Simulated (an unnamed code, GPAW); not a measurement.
## Ballistic transport through ethene-1,2-dithiol between two Cu chains, from relaxation to T(E)

Wanted: T(E) of ethene-1,2-dithiol between two Cu chains at a relaxed geometry in two programs, beside the unrelaxed structure.

Calculated with GPAW 26.7.0 and the unnamed code; unnamed-code plane waves; relaxation of the junction with the lead ends held, in the first sound run; inputs show where later runs differ.

### Step 1. Starting point

The cell holds 18 atoms: 12 Cu, 2 S, 2 H and 2 C. Cell: a = 9.404 Å, b = 9.000 Å, c = 32.112 Å, α = 90.0°, β = 90.0°, γ = 90.0°. Regions: left lead, 6 atoms (6 Cu); channel, 6 atoms (2 S, 2 H and 2 C); right lead, 6 atoms (6 Cu). Vacuum lies along a and b. The structure is stacked along c, and the current runs across the ab planes.

### Step 2. Relaxing the atoms

Transmission follows bond lengths closely, so the atoms between the held lead ends are relaxed first, from a slightly shaken start that lets symmetry break.

Contents of input.yaml:

```yaml
crystal:
  lattice:
    - [9.4035348387, 0.0, 0.0]
    - [0.0, 9.0, 0.0]
    - [0.0, 0.0, 32.1117774331]
  atoms:
    - { symbol: Cu, position: [0.5, 0.5, 0.0358124057] }
    - { symbol: Cu, position: [0.5, 0.5, 0.107437217] }
    - { symbol: Cu, position: [0.5, 0.5, 0.1790620283] }
    - { symbol: Cu, position: [0.5, 0.5, 0.2506868396] }
    - { symbol: Cu, position: [0.4986207101, 0.4962330108, 0.3229411804] }
    - { symbol: Cu, position: [0.4964657505, 0.5067130519, 0.3947998016] }
    - { symbol: S, position: [0.3444686592, 0.5019021701, 0.4513964758] }
    - { symbol: H, position: [0.6492848353, 0.4969229581, 0.4760489285] }
    - { symbol: C, position: [0.4308114596, 0.4990686902, 0.4989418905] }
    - { symbol: C, position: [0.5724571658, 0.5035878625, 0.5015871768] }
    - { symbol: H, position: [0.3597485495, 0.5013170852, 0.5249644303] }
    - { symbol: S, position: [0.6544381569, 0.4974391617, 0.5502272213] }
    - { symbol: Cu, position: [0.5005986464, 0.4997956334, 0.6060497596] }
    - { symbol: Cu, position: [0.5022219108, 0.4978046564, 0.6783390662] }
    - { symbol: Cu, position: [0.5, 0.5, 0.7493131604] }
    - { symbol: Cu, position: [0.5, 0.5, 0.8209379717] }
    - { symbol: Cu, position: [0.5, 0.5, 0.892562783] }
    - { symbol: Cu, position: [0.5, 0.5, 0.9641875943] }
kpoints:
  mp_grid: { grid: [1, 1, 3] }
hamiltonian:
  xc: pbe
scf:
  occupations: { method: fermi_dirac, width: 0.1 }
relax:
  f_tol: 0.03
  max_steps: 80
  constraints: [{ sites: [0, 1, 2, 3, 14, 15, 16, 17] }]
```

Command:

```sh
> dft run input.yaml --threads 4 --pin off --max-ram 8192MiB --backend cpu --events-out ev --progress --plain --runs-dir out
```

Numbers of over 12 decimals in the logs are rounded to 6 here.

The log of the run:

```text
Engine: dft, x86_64-unknown-linux-gnu
Pseudopotentials: kind: paw
Pseudopotential: Cu, paw, valence charge 19, recommended cutoff 420 eV (normal), Cu.paw
Pseudopotential: S, paw, valence charge 6, recommended cutoff 420 eV (normal), S.paw
Pseudopotential: H, paw, valence charge 1, recommended cutoff 420 eV (normal), H.paw
Pseudopotential: C, paw, valence charge 4, recommended cutoff 420 eV (normal), C.paw
Functional definition: PBE
  parameter kappa = 0.804
  parameter beta = 0.066725
  exchange = pbe_x(kappa = kappa, mu = beta*pi^2/3)
  correlation = pbe_c(beta = beta)
Crystal: 18 atoms, lattice volume = 2717.678 Å³
Basis set: ecut = 420 eV, 53039 PW (Γ), exchange–correlation on 128×128×432 points (8 copies of the dense FFT grid, shifted against one another)
Bands: 150, of which v1, the nominal top of the filled ones, is band 125 counted from 1 (124 counted from 0)
Symmetry: 1 space group operations
Space group: P1 (ITA 1), of the structure as read, at distance tolerance 1.4e-4 Å
k-points: 2 of 3 (time reversal used)
Non-local potential: Cu, projectors of the file, l = 0: 3, l = 1: 2, l = 2: 3, l = 3: 1
Non-local potential: S, projectors of the file, l = 0: 2, l = 1: 2, l = 2: 2
Non-local potential: H, projectors of the file, l = 0: 2, l = 1: 1
Non-local potential: C, projectors of the file, l = 0: 2, l = 1: 2, l = 2: 1
PAW form: soft (Blöchl's): semilocal exchange-correlation on the pseudo side does not see the compensation charge
PAW one-centre angular grid: Cu, 590 points (default); XC on 64 Gauss nodes
PAW one-centre angular grid: S, 110 points (default); XC on 64 Gauss nodes
PAW one-centre angular grid: H, 110 points (default); XC on 64 Gauss nodes
PAW one-centre angular grid: C, 110 points (default); XC on 64 Gauss nodes
Initial density: superposition of atomic densities (neutral atoms: chi_scale 0, normalization atom), corrected by the library's trained network
Initial wavefunctions: pseudopotential atomic-orbital guess
Functional: x = pbe(κ = 0.804, μ = 0.219515), c = pbe(β = 0.066725)
SCF iter   1: F=—  HF=-81815.852039 eV  |F-HF|=—  |Δ(HF+E_count)|=         —  Δρ=2.59e-3  dr2=4.06e-1  ethr=1.77e-3  ⟨swp⟩=8.0  Hψ=1305  notcnv=0  defer=9
preconditioner: auto → LDOS  [metal: Δε(μ)=0.236 eV  Ē_g=5.363 eV  σ=0.100 eV  W_gap=0.49  n_scr=286 (ndim 8)  ℏωp=8.8 eV  f_vac=0.793  D(μ)=14.66/eV (n_scr^D=50)  β→1.0]
SCF iter   2: F=—  HF=-81815.833566 eV  |F-HF|=—  |Δ(HF+E_count)|=   1.85e-2  Δρ=1.62e-3  dr2=8.93e-2  ethr=1.63e-4  ⟨swp⟩=2.0  Hψ=513  notcnv=0  defer=29
SCF iter   3: F=—  HF=-81815.851962 eV  |F-HF|=—  |Δ(HF+E_count)|=   1.84e-2  Δρ=1.72e-3  dr2=5.83e-2  ethr=3.57e-5  ⟨swp⟩=2.0  Hψ=542  notcnv=0  defer=29
SCF iter   4: F=—  HF=-81815.843321 eV  |F-HF|=—  |Δ(HF+E_count)|=   8.64e-3  Δρ=4.71e-4  dr2=7.66e-3  ethr=2.33e-5  ⟨swp⟩=2.0  Hψ=371  notcnv=0  defer=29
SCF iter   5: F=—  HF=-81815.845269 eV  |F-HF|=—  |Δ(HF+E_count)|=   1.95e-3  Δρ=4.14e-4  dr2=3.80e-3  ethr=3.06e-6  ⟨swp⟩=2.0  Hψ=382  notcnv=0  defer=29
SCF iter   6: F=—  HF=-81815.845743 eV  |F-HF|=—  |Δ(HF+E_count)|=   4.74e-4  Δρ=1.49e-4  dr2=5.32e-4  ethr=1.52e-6  ⟨swp⟩=2.5  Hψ=392  notcnv=0  defer=29
SCF iter   7: F=—  HF=-81815.845876 eV  |F-HF|=—  |Δ(HF+E_count)|=   1.33e-4  Δρ=8.04e-5  dr2=1.79e-4  ethr=2.13e-7  ⟨swp⟩=2.0  Hψ=401  notcnv=0  defer=29
SCF iter   8: F=—  HF=-81815.845961 eV  |F-HF|=—  |Δ(HF+E_count)|=   8.48e-5  Δρ=3.96e-5  dr2=5.00e-5  ethr=7.17e-8  ⟨swp⟩=2.0  Hψ=354  notcnv=0  defer=29
SCF iter   9: F=-81815.845985 eV  HF=-81815.845960 eV  |F-HF|=2.49e-5  |Δ(HF+E_count)|=   2.88e-7  Δρ=1.67e-5  dr2=7.61e-6  ethr=9.00e-9  ⟨swp⟩=4.0  Hψ=926  notcnv=0
SCF 1 converged in 9 iterations: F = -81815.845985 eV  dr2 = 7.61e-6
  greatest PAW one-centre occupation: 1.000 electrons in one spin orbital (limit 2), on the Cu atom at site 3 (counted from 0), in its partial waves of l = 0
relax step   1: F+E_penalty+E_count = -81815.84598528 eV  Δ(F+E_penalty+E_count) = +0.000e0 eV  max|allowed force component| = 2.576e0 eV/Å  Δτ_max = 0.0000 Å  (9 SCF iters, dr2 threshold 2.25e-5 eV, accepted)
Initial density: handed on by an earlier stage of this run
Initial wavefunctions: those handed on with the density
iter 1 solved again at ethr=1.90e-4 eV; its pass at ethr=3.10e-3 eV (dr2=4.76e-1 eV) is discarded
SCF iter   1: F=—  HF=-81816.170146 eV  |F-HF|=—  |Δ(HF+E_count)|=         —  Δρ=3.67e-3  dr2=4.20e-1  ethr=1.90e-4  ⟨swp⟩=1.5  Hψ=978  notcnv=0  defer=29
preconditioner: auto → LDOS  [metal: Δε(μ)=0.209 eV  Ē_g=5.324 eV  σ=0.100 eV  W_gap=0.45  n_scr=286 (ndim 8)  ℏωp=8.8 eV  f_vac=0.796  D(μ)=14.83/eV (n_scr^D=50)  β→1.0]
SCF iter   2: F=—  HF=-81816.131466 eV  |F-HF|=—  |Δ(HF+E_count)|=   3.87e-2  Δρ=1.83e-3  dr2=7.61e-2  ethr=1.68e-4  ⟨swp⟩=2.0  Hψ=446  notcnv=0  defer=29
SCF iter   3: F=—  HF=-81816.148557 eV  |F-HF|=—  |Δ(HF+E_count)|=   1.71e-2  Δρ=2.62e-3  dr2=1.20e-1  ethr=3.04e-5  ⟨swp⟩=2.0  Hψ=555  notcnv=0  defer=29
SCF iter   4: F=—  HF=-81816.132424 eV  |F-HF|=—  |Δ(HF+E_count)|=   1.61e-2  Δρ=4.90e-4  dr2=6.51e-3  ethr=3.04e-5  ⟨swp⟩=2.5  Hψ=554  notcnv=0  defer=25
SCF iter   5: F=—  HF=-81816.133324 eV  |F-HF|=—  |Δ(HF+E_count)|=   9.00e-4  Δρ=3.24e-4  dr2=2.72e-3  ethr=2.60e-6  ⟨swp⟩=2.5  Hψ=452  notcnv=0  defer=25
SCF iter   6: F=—  HF=-81816.134227 eV  |F-HF|=—  |Δ(HF+E_count)|=   9.03e-4  Δρ=2.53e-4  dr2=1.38e-3  ethr=1.09e-6  ⟨swp⟩=2.0  Hψ=382  notcnv=0  defer=25
SCF iter   7: F=—  HF=-81816.134373 eV  |F-HF|=—  |Δ(HF+E_count)|=   1.46e-4  Δρ=1.13e-4  dr2=3.60e-4  ethr=5.51e-7  ⟨swp⟩=2.0  Hψ=327  notcnv=0  defer=25
SCF iter   8: F=-81816.134381 eV  HF=-81816.134352 eV  |F-HF|=2.90e-5  |Δ(HF+E_count)|=   2.11e-5  Δρ=4.54e-5  dr2=6.78e-5  ethr=4.00e-8  ⟨swp⟩=3.0  Hψ=988  notcnv=0
SCF 2 converged in 8 iterations: F = -81816.134381 eV  dr2 = 6.78e-5
relax step   2: F+E_penalty+E_count = -81816.13438071 eV  Δ(F+E_penalty+E_count) = -2.884e-1 eV  max|allowed force component| = 1.325e0 eV/Å  Δτ_max = 0.1087 Å  (8 SCF iters, dr2 threshold 1.00e-4 eV, accepted)
SCF iter   1: F=—  HF=-81816.403032 eV  |F-HF|=—  |Δ(HF+E_count)|=         —  Δρ=5.26e-3  dr2=6.60e-1  ethr=2.73e-3  ⟨swp⟩=4.0  Hψ=636  notcnv=0  defer=30
preconditioner: auto → LDOS  [metal: Δε(μ)=0.168 eV  Ē_g=5.343 eV  σ=0.100 eV  W_gap=0.36  n_scr=286 (ndim 8)  ℏωp=8.8 eV  f_vac=0.796  D(μ)=15.62/eV (n_scr^D=50)  β→1.0]
SCF iter   2: F=—  HF=-81816.321719 eV  |F-HF|=—  |Δ(HF+E_count)|=   8.13e-2  Δρ=3.08e-3  dr2=2.19e-1  ethr=2.64e-4  ⟨swp⟩=2.5  Hψ=574  notcnv=0  defer=25
SCF iter   3: F=—  HF=-81816.333942 eV  |F-HF|=—  |Δ(HF+E_count)|=   1.22e-2  Δρ=3.23e-3  dr2=1.96e-1  ethr=8.76e-5  ⟨swp⟩=2.0  Hψ=530  notcnv=0  defer=25
[...]
relax step   6: F+E_penalty+E_count = -81816.52450429 eV  Δ(F+E_penalty+E_count) = -4.632e-2 eV  max|allowed force component| = 9.690e-2 eV/Å  Δτ_max = 0.1948 Å  (10 SCF iters, dr2 threshold 5.04e-6 eV, accepted)
relax step   7: F+E_penalty+E_count = -81816.53127178 eV  Δ(F+E_penalty+E_count) = -6.767e-3 eV  max|allowed force component| = 1.457e-1 eV/Å  Δτ_max = 0.2000 Å  (12 SCF iters, dr2 threshold 2.69e-6 eV, accepted)
relax step   8: F+E_penalty+E_count = -81816.54775613 eV  Δ(F+E_penalty+E_count) = -1.648e-2 eV  max|allowed force component| = 7.942e-2 eV/Å  Δτ_max = 0.1996 Å  (9 SCF iters, dr2 threshold 6.08e-6 eV, accepted)
relax step   9: F+E_penalty+E_count = -81816.55704780 eV  Δ(F+E_penalty+E_count) = -9.292e-3 eV  max|allowed force component| = 6.797e-2 eV/Å  Δτ_max = 0.2000 Å  (11 SCF iters, dr2 threshold 1.88e-6 eV, accepted)
relax step  10: F+E_penalty+E_count = -81816.56176264 eV  Δ(F+E_penalty+E_count) = -4.715e-3 eV  max|allowed force component| = 1.544e-1 eV/Å  Δτ_max = 0.1968 Å  (12 SCF iters, dr2 threshold 1.37e-6 eV, accepted)
relax step  11: F+E_penalty+E_count = -81816.56593231 eV  Δ(F+E_penalty+E_count) = -4.170e-3 eV  max|allowed force component| = 1.421e-1 eV/Å  Δτ_max = 0.0836 Å  (7 SCF iters, dr2 threshold 1.75e-5 eV, accepted)
relax step  12: F+E_penalty+E_count = -81816.57245654 eV  Δ(F+E_penalty+E_count) = -6.524e-3 eV  max|allowed force component| = 9.875e-2 eV/Å  Δτ_max = 0.1972 Å  (9 SCF iters, dr2 threshold 1.71e-5 eV, accepted)
relax step  13: F+E_penalty+E_count = -81816.57583541 eV  Δ(F+E_penalty+E_count) = -3.379e-3 eV  max|allowed force component| = 6.949e-2 eV/Å  Δτ_max = 0.1920 Å  (10 SCF iters, dr2 threshold 4.71e-6 eV, accepted)
relax step  14: F+E_penalty+E_count = -81816.57837178 eV  Δ(F+E_penalty+E_count) = -2.536e-3 eV  max|allowed force component| = 4.822e-2 eV/Å  Δτ_max = 0.1015 Å  (9 SCF iters, dr2 threshold 2.33e-6 eV, accepted)
relax step  15: F+E_penalty+E_count = -81816.57983861 eV  Δ(F+E_penalty+E_count) = -1.467e-3 eV  max|allowed force component| = 4.997e-2 eV/Å  Δτ_max = 0.1055 Å  (9 SCF iters, dr2 threshold 1.12e-6 eV, accepted)
relax step  16: F+E_penalty+E_count = -81816.58098132 eV  Δ(F+E_penalty+E_count) = -1.143e-3 eV  max|allowed force component| = 3.370e-2 eV/Å  Δτ_max = 0.1209 Å  (9 SCF iters, dr2 threshold 1.20e-6 eV, accepted)
relax step  17: F+E_penalty+E_count = -81816.58151107 eV  Δ(F+E_penalty+E_count) = -5.298e-4 eV  max|allowed force component| = 3.079e-2 eV/Å  Δτ_max = 0.0709 Å  (11 SCF iters, accepted)
relax step  18: F+E_penalty+E_count = -81816.58188133 eV  Δ(F+E_penalty+E_count) = -3.703e-4 eV  max|allowed force component| = 1.966e-2 eV/Å  Δτ_max = 0.0730 Å  (11 SCF iters, accepted)
SCF iter   1: F=—  HF=-81816.584570 eV  |F-HF|=—  |Δ(HF+E_count)|=         —  Δρ=8.97e-4  dr2=1.01e-2  ethr=4.26e-5  ⟨swp⟩=3.0  Hψ=804  notcnv=0  defer=25
preconditioner: auto → LDOS  [metal: Δε(μ)=0.190 eV  Ē_g=5.357 eV  σ=0.100 eV  W_gap=0.38  n_scr=286 (ndim 8)  ℏωp=8.8 eV  f_vac=0.795  D(μ)=13.91/eV (n_scr^D=36)  β→1.0]
SCF iter   2: F=—  HF=-81816.582414 eV  |F-HF|=—  |Δ(HF+E_count)|=   2.16e-3  Δρ=3.20e-4  dr2=4.08e-3  ethr=4.05e-6  ⟨swp⟩=3.0  Hψ=578  notcnv=0  defer=25
SCF iter   3: F=—  HF=-81816.581463 eV  |F-HF|=—  |Δ(HF+E_count)|=   9.52e-4  Δρ=2.16e-4  dr2=9.37e-4  ethr=1.63e-6  ⟨swp⟩=2.0  Hψ=521  notcnv=0  defer=25
SCF iter   4: F=—  HF=-81816.581349 eV  |F-HF|=—  |Δ(HF+E_count)|=   1.14e-4  Δρ=1.15e-4  dr2=2.41e-4  ethr=3.75e-7  ⟨swp⟩=2.0  Hψ=520  notcnv=0  defer=25
SCF iter   5: F=—  HF=-81816.581319 eV  |F-HF|=—  |Δ(HF+E_count)|=   2.96e-5  Δρ=3.53e-5  dr2=2.46e-5  ethr=9.64e-8  ⟨swp⟩=2.0  Hψ=394  notcnv=0  defer=25
SCF iter   6: F=—  HF=-81816.581997 eV  |F-HF|=—  |Δ(HF+E_count)|=   6.78e-4  Δρ=2.23e-5  dr2=1.09e-5  ethr=9.84e-9  ⟨swp⟩=2.0  Hψ=423  notcnv=0  defer=25
SCF iter   7: F=—  HF=-81816.582002 eV  |F-HF|=—  |Δ(HF+E_count)|=   5.03e-6  Δρ=1.29e-5  dr2=3.51e-6  ethr=4.35e-9  ⟨swp⟩=2.0  Hψ=427  notcnv=0  defer=25
SCF iter   8: F=—  HF=-81816.582004 eV  |F-HF|=—  |Δ(HF+E_count)|=   2.00e-6  Δρ=3.59e-6  dr2=3.71e-7  ethr=1.40e-9  ⟨swp⟩=2.0  Hψ=431  notcnv=0  defer=25
SCF iter   9: F=—  HF=-81816.582005 eV  |F-HF|=—  |Δ(HF+E_count)|=   5.03e-7  Δρ=2.45e-6  dr2=1.62e-7  ethr=4.00e-11  ⟨swp⟩=5.0  Hψ=973  notcnv=0
SCF iter  10: F=-81816.582005 eV  HF=-81816.582005 eV  |F-HF|=3.28e-8  |Δ(HF+E_count)|=   7.97e-8  Δρ=1.07e-6  dr2=5.20e-8  ethr=4.00e-11  ⟨swp⟩=4.0  Hψ=930  notcnv=0
SCF 19 converged in 10 iterations: F = -81816.582005 eV  dr2 = 5.20e-8
relax step  19: F+E_penalty+E_count = -81816.58200463 eV  Δ(F+E_penalty+E_count) = -1.233e-4 eV  max|allowed force component| = 1.375e-2 eV/Å  Δτ_max = 0.0465 Å  (10 SCF iters, accepted)
SCF converged after 10 iterations
Free energy (F): -81816.582005 eV
Harris-Foulkes:  -81816.582005 eV  (|F-HF|=3.28e-8)
Internal energy: -81816.066548 eV  (E = F + TS)
E sigma→0 (E₀):  -81816.324276 eV
Entropy (-TS):   -0.515457 eV (-28.636 meV/atom)
Fermi energy:    -3.708419 eV
--- Per-component energies (eV) ---
  E_band       = -8807.683237
  E_kinetic    = 4013.668459
  E_local      = -123947.740615  (includes V_loc(G=0)·N_el)
  E_nonlocal   = 4911.029868
  E_hartree    = 56752.402010
  E_xc         = -1337.203410
  E_vxc        = -1639.771137  (∫ρ·V_xc dr)
  E_paw        = -21464.008606  (= ΣΔE_a)
  E_vpaw       = -5649.694532  (= ΣTr[D̂ρ^β])
  E_aug_tail   = 0.000713  (compensation charges beyond the density's cutoff)
  E_ewald      = -744.214967
  E_smearing   = -0.515457  (= −TS)
  E_closure    = -0.000000  (closes the sum)
  Σ components = -81816.582005   (vs F -81816.582005, Δ=0.00e0)
--- Forces (eV/Å), atoms counted from 1 ---
  atom   1  Cu    -0.00150431     0.00479075     0.08639159
  atom   2  Cu    -0.00037963     0.00341675    -0.08824127
  atom   3  Cu     0.02517326    -0.05767081     0.10816205
  atom   4  Cu    -0.02793250     0.04982250     0.43215781
  atom   5  Cu    -0.00005380    -0.00095849     0.00356794
  atom   6  Cu     0.00072867     0.00033475    -0.00506864
  atom   7  S      0.00045265    -0.00027397     0.00833138
  atom   8  H      0.00475062     0.00538582    -0.00361090
  atom   9  C     -0.00043259     0.00594488    -0.00355066
  atom  10  C     -0.00210197    -0.01375469     0.00491665
  atom  11  H     -0.00033946    -0.00087240    -0.00084266
  atom  12  S     -0.00314117     0.00271886    -0.00498818
  atom  13  Cu    -0.00031870     0.00215869     0.00597224
  atom  14  Cu    -0.00002467     0.00072551     0.00313756
  atom  15  Cu     0.02289097     0.04972110    -0.43984712
  atom  16  Cu    -0.01860281    -0.05940118    -0.10815206
  atom  17  Cu    -0.00017656     0.00310774     0.08793834
  atom  18  Cu     0.00097168     0.00483050    -0.08629950
  max |Σ_I F_I| component: 4.03e-5 eV/Å
--- Relaxed structure (19 steps of the walk, 19 accepted, 0 SCFs on fresh bases) ---
  F+E_penalty+E_count = -81816.58200463 eV   max|allowed force component| = 1.375e-2 eV/Å
  atoms:
    - { symbol: Cu, position: [0.5, 0.500000, 0.035812] }
    - { symbol: Cu, position: [0.5, 0.500000, 0.107437] }
    - { symbol: Cu, position: [0.5, 0.500000, 0.179062] }
    - { symbol: Cu, position: [0.5, 0.500000, 0.2506868396] }
    - { symbol: Cu, position: [0.536283, 0.403469, 0.319203] }
    - { symbol: Cu, position: [0.478356, 0.486500, 0.387170] }
    - { symbol: S, position: [0.359693, 0.496151, 0.444415] }
    - { symbol: H, position: [0.653708, 0.495717, 0.482051] }
    - { symbol: C, position: [0.430696, 0.492615, 0.493559] }
    - { symbol: C, position: [0.571225, 0.496164, 0.506110] }
    - { symbol: H, position: [0.348256, 0.488801, 0.517615] }
    - { symbol: S, position: [0.642091, 0.503675, 0.555234] }
    - { symbol: Cu, position: [0.524186, 0.487754, 0.612504] }
    - { symbol: Cu, position: [0.473883, 0.400679, 0.680611] }
    - { symbol: Cu, position: [0.5, 0.500000, 0.749313] }
    - { symbol: Cu, position: [0.5, 0.500000, 0.820938] }
    - { symbol: Cu, position: [0.5, 0.500000, 0.892563] }
    - { symbol: Cu, position: [0.5, 0.500000, 0.964188] }
```

It took 2.8 min on 4 threads of Intel Xeon Gold 6455B (Sapphire Rapids), shared host; peak memory 3.6 GiB; 11 min of CPU time.

The steps of the relaxation:

| step | energy less that of the first step (eV) | largest force component (eV/Å) |
| --- | --- | --- |
| 1 | 0.0000 | 2.5759 |
| 2 | -0.2884 | 1.3249 |
| 3 | -0.4745 | 0.5949 |
| 4 | -0.5660 | 0.2333 |
| 5 | -0.6322 | 0.1809 |
| 6 | -0.6785 | 0.0969 |
| 7 | -0.6853 | 0.1457 |
| 8 | -0.7018 | 0.0794 |
| 9 | -0.7111 | 0.0680 |
| 10 | -0.7158 | 0.1544 |
| 11 | -0.7199 | 0.1421 |
| 12 | -0.7265 | 0.0988 |
| 13 | -0.7298 | 0.0695 |
| 14 | -0.7324 | 0.0482 |
| 15 | -0.7339 | 0.0500 |
| 16 | -0.7350 | 0.0337 |
| 17 | -0.7355 | 0.0308 |
| 18 | -0.7359 | 0.0197 |
| 19 | -0.7360 | 0.0138 |

The atoms that moved most (Å):

| atom | dx | dy | dz | length |
| --- | --- | --- | --- | --- |
| Cu14 | -0.266 | -0.874 | 0.073 | 0.917 |
| Cu5 | 0.354 | -0.835 | -0.120 | 0.915 |
| Cu6 | -0.170 | -0.182 | -0.245 | 0.349 |
| Cu13 | 0.222 | -0.108 | 0.207 | 0.322 |
| H11 | -0.108 | -0.113 | -0.236 | 0.283 |
| S7 | 0.143 | -0.052 | -0.224 | 0.271 |
| S12 | -0.116 | 0.056 | 0.161 | 0.206 |
| H8 | 0.042 | -0.011 | 0.193 | 0.197 |

This step gave:

```
free energy         : -81816.5820 eV
smearing term TS    : 0.5155 eV
symmetry operations : 1
```

The relaxation lowered the energy of the cell by 0.736 eV.

(Part 1 of 3 ends here.)

[Logs are printed without paths, hosts, clocks, repeated set-up lines and the standing remarks that a program may print on its own settings, such as how far it seeks lower states.]

[Hosts, paths, dates, database ids (printed as entryN), source tags and the programs' standing remarks are cut or masked in the printed files.]
